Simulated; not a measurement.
# Se on Al(110), longbridge start, 2x2 cell: photoemission fingerprints, part 3 of 3

What would XPS and UPS show for Se on Al(110), longbridge start, 2x2 cell?

DFT, PBE, plane-wave PAW, default files, scalar-relativistic.

So far, work function, lower face (eV): step 2 (the clean face) 3.94; step 3 (relaxation) 4.04; step 4 (bands by layer) 4.06; step 5 (core holes) 4.06.

**6. Density and potential on the grid**

The density, the localisation function and the potential are written on the grid, to look at the bonding.

The input, input.yaml:

```yaml
crystal:
  lattice:
    - [8.08, 0.0, 0.0]
    - [0.0, 5.713422792, 0.0]
    - [0.0, 0.0, 22.113422792]
  atoms:
    - { symbol: Se, position: [0.2506228288, 0.0, 0.6886222012] }
    - { symbol: Al, position: [0.0474822944, 0.0, 0.6070809885] }
    - { symbol: Al, position: [0.4531790909, 0.0, 0.6069191201] }
    - { symbol: Al, position: [0.0066056002, 0.5, 0.5923534923] }
    - { symbol: Al, position: [0.4934821021, 0.5, 0.5923220546] }
    - { symbol: Al, position: [0.2500052392, 0.2509431971, 0.5289164651] }
    - { symbol: Al, position: [0.7500297683, 0.2401929086, 0.5403794223] }
    - { symbol: Al, position: [0.2500052392, 0.7490568029, 0.5289164651] }
    - { symbol: Al, position: [0.7500297683, 0.7598070914, 0.5403794223] }
    - { symbol: Al, position: [0.0, 0.0, 0.468345018] }
    - { symbol: Al, position: [0.5, 0.0, 0.468345018] }
    - { symbol: Al, position: [0.0, 0.5, 0.468345018] }
    - { symbol: Al, position: [0.5, 0.5, 0.468345018] }
    - { symbol: Al, position: [0.25, 0.25, 0.40375277] }
    - { symbol: Al, position: [0.75, 0.25, 0.40375277] }
    - { symbol: Al, position: [0.25, 0.75, 0.40375277] }
    - { symbol: Al, position: [0.75, 0.75, 0.40375277] }
    - { symbol: Al, position: [0.0, 0.0, 0.339160521] }
    - { symbol: Al, position: [0.5, 0.0, 0.339160521] }
    - { symbol: Al, position: [0.0, 0.5, 0.339160521] }
    - { symbol: Al, position: [0.5, 0.5, 0.339160521] }
kpoints:
  mp_grid: { grid: [6, 8, 1] }
scf:
  occupations: { method: fermi_dirac, width: 0.05 }
  n_extra_bands: 16
hamiltonian:
  xc: pbe
  pseudopotentials: { kind: paw }
output:
  forces: true
  write_density: true
  write_potential: true
  elf: true
  volumetric_format: npy
efield:
  axis: 3
  dipole_correction: true
```

Started as:

```bash
> dft run input.yaml --threads 4 --pin off --max-ram 12288MiB --backend cpu --events-out ev --progress --plain --runs-dir out
```

It took 75 s on 4 threads of Arm Neoverse N1, shared host; peak memory 2 GiB; 4.9 min of CPU time.

Valence density in the ca plane at fractional y = 0.000, with atoms of Se and Al within 0.2 Å of it. It is the smooth field of the valence electrons, not physical close to the nuclei.

Values in e/Å³, 12 rows by 16 columns, each cell a mean:
```
 0  0  0  0  0  0  0  0  0  0  0  0  0  0  0  0
 0  0  0  0  0  0  0  0  0  0  0  0  0  0  0  0
 0  0  0  0  0  0  0  0  0  0  0  0  0  0  0  0
 0  0  0  0  0  0  0  0  0  0  0  0  0  0  0  0
 0  0  0  0  0  0  0  0  0  0  0  0  0  0  0  0
 0  0  0  0  0  0  0  0  0  0  0  0  0  0  0  0
 0  0  0  0  0  0  0  0  0  0  0  0  0  0  0  0
 0  0  0  0  0  0  0  0  1  1  0  0  0  0  0  0
 0  0  0  0  0  0  0  0  3 14  0  0  0  0  0  0
 0  0  0  0  0  0  0  0  2  7  0  0  0  0  0  0
 0  0  0  0  0  0  0  0  0  0  0  0  0  0  0  0
 0  0  0  0  0  0  0  0  0  0  0  0  0  0  0  0
```
Columns run along c (16.0 Å, from fractional 0.28 to 1.00 of the cell), rows up along a (8.1 Å). Atoms in or near the plane, at fractional coordinates: Se at (0.69, 0.25), Al at (0.61, 0.05), Al at (0.61, 0.45), Al at (0.47, 0.00), Al at (0.47, 0.50), Al at (0.34, 0.00), Al at (0.34, 0.50).

Electrostatic potential energy in the ca plane at fractional y = 0.000, with atoms of Se and Al within 0.2 Å of it. With pseudopotentials it is smooth inside the atoms' cores, unlike the true potential.

Values in eV, 12 rows by 16 columns, each cell a mean:
```
 -4 -14  -8  -8 -14  -5  -3 -13  -3   4   4   4   5   4   4   4
  1  -5  -1  -1  -5   0   1   1   2   4   4   4   4   4   4   4
  3   2   0   0   2   0   0   3   4   4   4   4   4   4   4   4
  3   2   0   0   1   0   0   3   3   4   4   4   4   4   4   4
  0 -10  -3  -2 -10  -1   1  -2   1   4   4   4   4   4   4   4
 -6 -11 -10  -9 -11  -7  -5 -15  -5   3   4   5   5   4   4   4
 -5 -14  -8  -8 -14  -6  -9 -10  -8   3   4   5   5   5   4   4
  1  -5  -1  -1  -5   0  -4 -14  -9 -10   2   5   5   5   4   4
  4   2   0   0   2   0   0  -1 -12 -11  -2   5   5   5   4   4
  3   2   1   0   1   0   0  -3 -11 -14  -1   5   5   5   4   4
  0 -10  -3  -2 -10  -1  -6 -15  -8  -4   3   5   5   5   4   4
 -6 -11 -10  -9 -11  -7  -9 -10  -8   3   4   5   5   5   4   4
```
Columns run along c (16.0 Å, from fractional 0.28 to 1.00 of the cell; values clipped at the 3rd and 97th percentile), rows up along a (8.1 Å). Atoms in or near the plane, at fractional coordinates: Se at (0.69, 0.25), Al at (0.61, 0.05), Al at (0.61, 0.45), Al at (0.47, 0.00), Al at (0.47, 0.50), Al at (0.34, 0.00), Al at (0.34, 0.50).

ELF in the ca plane at fractional y = 0.000, with atoms of Se and Al within 0.2 Å of it. It is the smooth field of the valence electrons, not physical close to the nuclei.

Values, 12 rows by 16 columns, each cell a mean:
```
0.80 0.28 0.51 0.55 0.18 0.51 0.49 0.55 0.46 0.09 0.02 0.00 0.00 0.00 0.00 0.00
0.55 0.61 0.61 0.57 0.50 0.57 0.53 0.53 0.29 0.04 0.00 0.00 0.00 0.00 0.00 0.00
0.13 0.31 0.54 0.47 0.28 0.58 0.65 0.27 0.05 0.01 0.00 0.00 0.00 0.00 0.00 0.00
0.21 0.40 0.56 0.49 0.34 0.57 0.62 0.31 0.09 0.01 0.00 0.00 0.00 0.00 0.00 0.00
0.67 0.58 0.62 0.60 0.47 0.57 0.52 0.63 0.37 0.05 0.00 0.00 0.00 0.00 0.00 0.00
0.81 0.26 0.45 0.51 0.13 0.48 0.47 0.36 0.45 0.13 0.04 0.01 0.00 0.00 0.00 0.00
0.80 0.27 0.52 0.54 0.17 0.55 0.46 0.16 0.57 0.46 0.23 0.04 0.00 0.00 0.00 0.00
0.53 0.59 0.62 0.55 0.50 0.57 0.61 0.33 0.79 0.74 0.60 0.14 0.01 0.00 0.00 0.00
0.12 0.32 0.55 0.44 0.31 0.48 0.55 0.41 0.64 0.49 0.76 0.24 0.01 0.00 0.00 0.00
0.20 0.39 0.57 0.47 0.36 0.50 0.57 0.44 0.70 0.61 0.74 0.22 0.01 0.00 0.00 0.00
0.66 0.56 0.63 0.58 0.46 0.59 0.59 0.23 0.76 0.70 0.49 0.11 0.01 0.00 0.00 0.00
0.81 0.27 0.46 0.51 0.14 0.51 0.43 0.16 0.49 0.33 0.15 0.03 0.00 0.00 0.00 0.00
```
Columns run along c (16.0 Å, from fractional 0.28 to 1.00 of the cell), rows up along a (8.1 Å). Atoms in or near the plane, at fractional coordinates: Se at (0.69, 0.25), Al at (0.61, 0.05), Al at (0.61, 0.45), Al at (0.47, 0.00), Al at (0.47, 0.50), Al at (0.34, 0.00), Al at (0.34, 0.50).

**7. Results**

```
work function                                                   : 4.94 eV (other face 4.06 eV)
change from the clean face                                      : +0.99 eV
Al core shifts among the listed atoms, from the last listed one : -0.06 to +0.15 eV
```

The Fermi level of Se on Al(110), longbridge start, 2x2 cell lies 4.94 eV (other face 4.06 eV) below the vacuum, a change of +0.99 eV from the clean face. The sign fits the charge transfer: Se is more electronegative than the metal and draws charge outwards, a dipole that raises the barrier. Only the strongest levels a point were stored, too few to count surface states. After relaxation Se1 stands 1.97 Å above the top layer, bonded to 2 Al atoms at 2.44 Å. The bare lower face differs from the lower face of the clean 1×1 slab by 0.12 eV, a measure of the error from mesh and slab. Core shifts: Al -0.06 to +0.15 eV. Among the sites run, the most bound Al 2p level is that of Al3 (layer 1), bonded to 7 Al and 1 Se; the least bound, 0.21 eV shallower, that of Al4 (layer 1), bonded to 7 Al. At 21.2 eV the valence spectrum has its highest listed peaks within 10.8 eV at 1.2 eV (Se 4p) and 3.0 eV (Se 4p). At 1486.7 eV the valence spectrum has its highest listed peaks within 13 eV at 1.1 eV (Se 4p), 3.1 eV (mixed, Al 3s leading), 4.8 eV (Al 3s) and 12.3 eV (Se 4s). The shell named is the one with most of the intensity, cross sections included, not always the one with most states there. In the main run, from 1486.7 eV towards hard X-rays the Se 4s share grows by 15 points, as its cross section falls more slowly with photon energy than those of the shells it gains on. The slab's own atoms span 5.9 Å, so bulk bands appear as a few quantum-well levels, and states of the two faces can mix.

[Logs are printed without paths, hosts, clocks, repeated set-up lines and the standing remarks that a program may print on its own settings, such as how far it seeks lower states.]

[Hosts, paths, dates, database ids (printed as entryN), source tags and the programs' standing remarks are cut or masked in the printed files.]

[Maps of the electrostatic potential energy from the program leave out the sawtooth potential of an applied field or a dipole correction, so their vacuum need not be flat; work functions include it.]
